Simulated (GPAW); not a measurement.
**zinc-blende (SiC)₁₋ₓ(GeC)ₓ at x = 0: the C K absorption edge**

Aim: the C K edge in zinc-blende (SiC)₁₋ₓ(GeC)ₓ at x = 0, one member of a composition series.

Program: GPAW 26.7.0. Level of theory: X-ray absorption from dipole matrix elements to empty bands, plane-wave PAW PBE. Results are calculated unless marked as measured.

**1. The structure**

The structure is cubic, space group F-43m (No. 216). The conventional cell has a = 4.360 Å, b = 4.360 Å, c = 4.360 Å, α = 90.00°, β = 90.00°, γ = 90.00°. Nearest to Si lie 4 C at 1.89 Å. Nearest to C lie 4 Si at 1.89 Å. 16-atom zinc-blende cell, 0 of 8 Si sites taken by Ge at random, lattice constants typed for the ends and interpolated (Vegard). Farther neighbours are not listed.

Coordinates:

```xyz
16
Lattice="0.0000 4.3600 4.3600 4.3600 0.0000 4.3600 4.3600 4.3600 0.0000" Properties=species:S:1:pos:R:3 pbc="T T T"
Si    0.0000    0.0000    0.0000
C     1.0900    1.0900    1.0900
Si    2.1800    2.1800    0.0000
C     3.2700    3.2700    1.0900
Si    2.1800    0.0000    2.1800
C     3.2700    1.0900    3.2700
Si    4.3600    6.5400    6.5400
C     5.4500    3.2700    3.2700
Si    0.0000    2.1800    2.1800
C     1.0900    3.2700    3.2700
Si    6.5400    4.3600    6.5400
C     3.2700    5.4500    3.2700
Si    2.1800    2.1800    4.3600
C     3.2700    3.2700    5.4500
Si    4.3600    4.3600    4.3600
C     5.4500    5.4500    5.4500
```

**2. The field without a hole**

The ground state comes first: it tells whether the system has a gap, which decides how the excited electron is treated.

scf.py reads:

```python
import numpy as np
from ase import Atoms
from ase.parallel import parprint, paropen
from gpaw import GPAW, PW, FermiDirac, Mixer, MixerDif, setup_paths
from gpaw.test import gen
setup_paths.insert(0, '.')
gen('C', name='nch1s', xcname='PBE', corehole=(1, 0, 0), write_xml=True)
from gpaw.mpi import world
world.barrier()

atoms = Atoms('SiCSiCSiCSiCSiCSiCSiCSiC',
    cell=[[0, 4.36, 4.36],
     [4.36, 0, 4.36],
     [4.36, 4.36, 0]],
    scaled_positions=[[0, 0, 0],
     [0.125, 0.125, 0.125],
     [0, 0, 0.5],
     [0.125, 0.125, 0.625],
     [0, 0.5, 0],
     [0.125, 0.625, 0.125],
     [1, 0.5, 0.5],
     [0.125, 0.625, 0.625],
     [0.5, 0, 0],
     [0.625, 0.125, 0.125],
     [0.5, 1, 0.5],
     [0.625, 0.125, 0.625],
     [0.5, 0.5, 0],
     [0.625, 0.625, 0.125],
     [0.5, 0.5, 0.5],
     [0.625, 0.625, 0.625]],
    pbc=True)
atoms.calc = calc = GPAW(legacy_gpaw=True, mode=PW(500, force_complex_dtype=True), xc='PBE', setups={1: 'nch1s'},
    kpts={'size': (5, 5, 5), 'gamma': True}, occupations=FermiDirac(0.05),
    charge=0, mixer=Mixer(0.1, 5, 50), maxiter=150,
    convergence={'density': 0.0001, 'eigenstates': 1e-6}, txt='scf.txt')
energy = atoms.get_potential_energy() + calc.get_reference_energy()
ef = calc.get_fermi_level()
out = dict(energy=energy, fermi=ef, forces=atoms.get_forces().tolist())
parprint(f'all-electron energy {energy:.4f} eV, Fermi level {ef:.4f} eV')
ev = np.array([[calc.get_eigenvalues(k, s) for k in range(len(calc.get_ibz_k_points()))] for s in range(calc.get_number_of_spins())])
out['homo'], out['lumo'], out['counts'] = ev[ev < ef].max(), ev[ev > ef].min(), sorted(set((ev < ef).sum((0, 2)).tolist()))
out['filled'] = (ev[:, 0] < ef).sum(1).tolist()
import json
with paropen('out.json', 'w') as f:
    json.dump(out, f)
```

Launch:

```
OMP_NUM_THREADS=1 mpirun -n 4 gpaw python scf.py
```

Numbers of over 12 decimals in the logs are rounded to 6 here.

Log:

```text
Input parameters:
  convergence: {density: 0.0001,
                eigenstates: 1e-06}
  kpts: {gamma: True,
         size: (5, 5, 5)}
  maxiter: 150
  mixer: {backend: pulay,
          beta: 0.1,
          method: separate,
          nmaxold: 5,
          weight: 50}
  mode: {ecut: 500.0,
         force_complex_dtype: True,
         name: pw}
  occupations: {fixmagmom: False,
                name: fermi-dirac,
                width: 0.05}
  setups: {1: nch1s}
  xc: PBE

Initialize ...

[... PAW data sets ...]

Reference energy: -71311.778999  # eV

Spin-paired calculation

[... convergence settings ...]
Symmetries present (total): 6
  [... symmetry matrices ...]

125 k-points: 5 x 5 x 5 Monkhorst-Pack grid
19 k-points in the irreducible part of the Brillouin zone
       k-points in crystal coordinates                weights
   0:     0.00000000    0.00000000    0.00000000          1/125
   1:     0.20000000    0.00000000   -0.20000000          6/125
   2:     0.20000000    0.00000000    0.00000000          6/125
   3:     0.20000000    0.20000000   -0.20000000          6/125
   4:     0.20000000    0.20000000    0.00000000          6/125
   5:     0.20000000    0.20000000    0.20000000          2/125
   6:     0.40000000   -0.20000000   -0.20000000          6/125
   7:     0.40000000    0.00000000   -0.40000000          6/125
   8:     0.40000000    0.00000000   -0.20000000         12/125
   9:     0.40000000    0.00000000    0.00000000          6/125
          ...
  18:     0.40000000    0.40000000    0.40000000          2/125

Wave functions: Plane wave expansion
  Cutoff energy: 500.000 eV
  Number of coefficients (min, max): 4197, 4279
  Pulay-stress correction: 0.000000 eV/Ang^3 (de/decut=0.000000)
  Using FFTW library
  Wavefunction extrapolation:
    Improved wavefunction reuse through dual PAW basis

Occupation numbers: Fermi-Dirac:
  width: 0.0500  # eV

Eigensolver
   Davidson(niter=2)

Densities:
  Coarse grid: 32*32*32 grid
  Fine grid: 64*64*64 grid
  Total Charge: 0.000000

Density mixing:
  Method: separate
  Backend: pulay
  Linear mixing parameter: 0.1
  old densities: 5
  Width of damping distribution: 1.1
  Damping of long wavelength oscillations: 50

[... Hamiltonian set-up ...]
Number of atoms: 16
Number of atomic orbitals: 64
Number of bands in calculation: 43
Number of valence electrons: 64
Bands to converge: occupied

... initialized

Initializing position-dependent things.

Density initialized from atomic densities
Creating initial wave functions:
  43 bands from LCAO basis set

                      Si
                          Si
                        C
                 C
                  C Si
              Si      C
            C
        Si      C
                 C
          C Si
              Si
       Si

Atomic positions and initial magnetic moments

Positions:
   0 Si     0.000000    0.000000    0.000000    ( 0.0000,  0.0000,  0.0000)
   1 C      1.090000    1.090000    1.090000    ( 0.0000,  0.0000,  0.0000)
   2 Si     2.180000    2.180000    0.000000    ( 0.0000,  0.0000,  0.0000)
   3 C      3.270000    3.270000    1.090000    ( 0.0000,  0.0000,  0.0000)
   4 Si     2.180000    0.000000    2.180000    ( 0.0000,  0.0000,  0.0000)
   5 C      3.270000    1.090000    3.270000    ( 0.0000,  0.0000,  0.0000)
   6 Si     4.360000    6.540000    6.540000    ( 0.0000,  0.0000,  0.0000)
[...]
13 C      3.270000    3.270000    5.450000    ( 0.0000,  0.0000,  0.0000)
  14 Si     4.360000    4.360000    4.360000    ( 0.0000,  0.0000,  0.0000)
  15 C      5.450000    5.450000    5.450000    ( 0.0000,  0.0000,  0.0000)

Unit cell:
           periodic     x           y           z      points  spacing
  1. axis:    yes    0.000000    4.360000    4.360000    32     0.1573
  2. axis:    yes    4.360000    0.000000    4.360000    32     0.1573
  3. axis:    yes    4.360000    4.360000    0.000000    32     0.1573

  Lengths:   6.165971   6.165971   6.165971
  Angles:   60.000000  60.000000  60.000000

Effective grid spacing dv^(1/3) = 0.1717

iter:   1  -132.576817
iter:   2  -127.038693   -1.45  -0.57
iter:   3  -119.641104   -0.51  -0.66
iter:   4  -119.686955   -2.40  -1.16
iter:   5  -119.781914   -2.27  -1.42
iter:   6  -119.949939   -1.88  -1.79
iter:   7  -119.750912   -2.41  -1.54
iter:   8  -119.740762   -2.94  -2.14
iter:   9  -119.742859c  -4.08  -2.88
iter:  10  -119.740320c  -3.73  -2.52
iter:  11  -119.740047c  -5.40  -3.04
iter:  12  -119.740043c  -5.53  -3.57
iter:  13  -119.740032c  -7.02c -3.64
iter:  14  -119.740028c  -6.70c -3.86
iter:  15  -119.740029c  -7.47c -4.52c

Converged after 15 iterations.

Dipole moment: (-10.563413, -10.563413, -10.563413) |e|*Ang

Energy contributions relative to reference atoms: (reference = -71311.778999)

Kinetic:       +128.447637
Potential:     -108.106991
External:        +0.000000
XC:            -139.887423
Entropy (-ST):   -0.000000
Local:           -0.193253
SIC:             +0.000000
--------------------------
Free energy:   -119.740029
Extrapolated:  -119.740029

Showing only first 2 kpts
 Kpt  Band  Eigenvalues  Occupancy
  0    30      8.23306    2.00000
  0    31      8.23314    2.00000
  0    32      9.58493    0.00000
  0    33      9.58493    0.00000

  1    30      7.23472    2.00000
  1    31      8.15211    2.00000
  1    32     10.93387    0.00000
  1    33     11.15777    0.00000

Fermi level: 8.92836

Gap: 1.352 eV
Transition (v -> c):
  (s=0, k=0, n=31, [0.00, 0.00, 0.00]) -> (s=0, k=0, n=32, [0.00, 0.00, 0.00])
No difference between direct/indirect transitions

Forces in eV/Ang:
  0 Si   -0.00003   -0.00003   -0.00003
  1 C    -0.00002   -0.00002   -0.00002
  2 Si    0.00000    0.00000   -0.00003
  3 C     0.00004    0.00004   -0.00002
  4 Si    0.00000   -0.00003    0.00000
  5 C     0.00004   -0.00002    0.00004
  6 Si   -0.00003    0.00000    0.00000
[...]
13 C     0.00004    0.00004   -0.00002
 14 Si   -0.00003   -0.00003   -0.00003
 15 C    -0.00002   -0.00002   -0.00002
Scalar-relativistic atomic PBE calculation for C (Carbon, Z=6)
Core hole in 1s state (1s occupation: 2.0)
300 radial gridpoints.
|------------------------------------------------|
|------------------------------------------------|
[... the atom generator's iteration count ...]

Energy contributions:
-------------------------
Kinetic:      +37.662629
XC:            -5.078007
Potential:    -70.349262
-------------------------
Total:        -37.764640

state      eigenvalue         ekin         rmax
-----------------------------------------------
1s^2.0 :   -10.046298    15.958807        0.174
2s^2.0 :    -0.505334     1.651367        1.213
2p^2.0 :    -0.194204     1.221141        1.203
-----------------------------------------------
(units: Bohr and Hartree)

Generating PAW setup
Kinetic energy of the core from tauc = 31.932223
Cutoffs:
rc(s)=1.200
rc(p)=1.200
rc(d)=1.200
rc(vbar)=1.080
rc(comp)=1.200
rc(nct)=1.200

Kinetic energy of the core states: 31.917614
Charge: 0.0
Core electrons: 2.0
Valence electrons: 4.0
Pseudo-core charge: 0.031265
Shape function alpha=6.944
Pseudo-electron charge 4.035260
state    eigenvalue         norm
--------------------------------
2s(2) :    -0.505334     1.046026
*s    :     0.494666
2p(2) :    -0.194204     0.955972
*p    :     0.805796
*d    :     0.000000
--------------------------------

Diagonalizing with gridspacing h=0.050

state   all-electron     PAW
-------------------------------
2s:      -0.505334    -0.505970
2p:      -0.194204    -0.194948
*d:                    0.044948
*f:                    0.074429
-------------------------------
all-electron energy -71431.5190 eV, Fermi level 8.9284 eV
```

The job ended after 26 s (4 MPI ranks of Arm Neoverse V1, shared host; peak memory 0.28 GiB; 1.7 min of CPU time).

The mesh shows a gap of 1.35 eV. The excited electron is kept all the same, so that all members of the series, with or without a gap, are treated alike.

**3. Reference energy of the cell**

The photon energy needs a difference of total energies, so the cell and mesh of the coming hole run are first run without a hole.

scf.py, as its differences from that of step 2:

```diff
@@ -20,3 +20,3 @@
      [0.125, 0.625, 0.125],
-     [1, 0.5, 0.5],
+     [0, 0.5, 0.5],
      [0.125, 0.625, 0.625],
@@ -24,3 +24,3 @@
      [0.625, 0.125, 0.125],
-     [0.5, 1, 0.5],
+     [0.5, 0, 0.5],
      [0.625, 0.125, 0.625],
@@ -32,3 +32,3 @@
 atoms.calc = calc = GPAW(legacy_gpaw=True, mode=PW(500, force_complex_dtype=True), xc='PBE', setups={1: 'nch1s'},
-    kpts={'size': (5, 5, 5), 'gamma': True}, occupations=FermiDirac(0.05),
+    kpts={'size': (3, 3, 3), 'gamma': True}, occupations=FermiDirac(0.02),
     charge=0, mixer=Mixer(0.1, 5, 50), maxiter=150,
```

Log:

```text
Input parameters:
  convergence: {density: 0.0001,
                eigenstates: 1e-06}
  kpts: {gamma: True,
         size: (3, 3, 3)}
  maxiter: 150
  mixer: {backend: pulay,
          beta: 0.1,
          method: separate,
          nmaxold: 5,
          weight: 50}
  mode: {ecut: 500.0,
         force_complex_dtype: True,
         name: pw}
  occupations: {fixmagmom: False,
                name: fermi-dirac,
[...]
--------------------------------
2s(2) :    -0.505334     1.046026
*s    :     0.494666
2p(2) :    -0.194204     0.955972
*p    :     0.805796
*d    :     0.000000
--------------------------------

Diagonalizing with gridspacing h=0.050

state   all-electron     PAW
-------------------------------
2s:      -0.505334    -0.505970
2p:      -0.194204    -0.194948
*d:                    0.044948
*f:                    0.074429
-------------------------------
all-electron energy -71431.4330 eV, Fermi level 8.9289 eV
[key lines of the parts left out:]
Converged after 15 iterations.
Dipole moment: (-10.541773, -10.541773, -10.541773) |e|*Ang
Free energy:   -119.654039
Fermi level: 8.92888
```

It took 12 s on 4 MPI ranks; peak memory 0.23 GiB; 47 s of CPU time.

Reference energy: -71431.433 eV with the cores included.

[end of part 1 of 2]

[Banner, clock and machine lines of the logs are left out without a mark of their own.]

[Logs are printed without paths, hosts, clocks, repeated set-up lines and the standing remarks that a program may print on its own settings, such as how far it seeks lower states.]

[Hosts, paths, dates, database ids (printed as entryN), source tags and the programs' standing remarks are cut or masked in the printed files.]

[Lists of maxima count a maximum above −3 eV only where it reaches 4 % of the highest in the window and stands out from its surroundings by 2 % of it (1.5 % where it reaches 55 %); shoulders and weaker maxima are passed over, and of the rest the first, up to two pre-edge ones and the few strongest are named.]
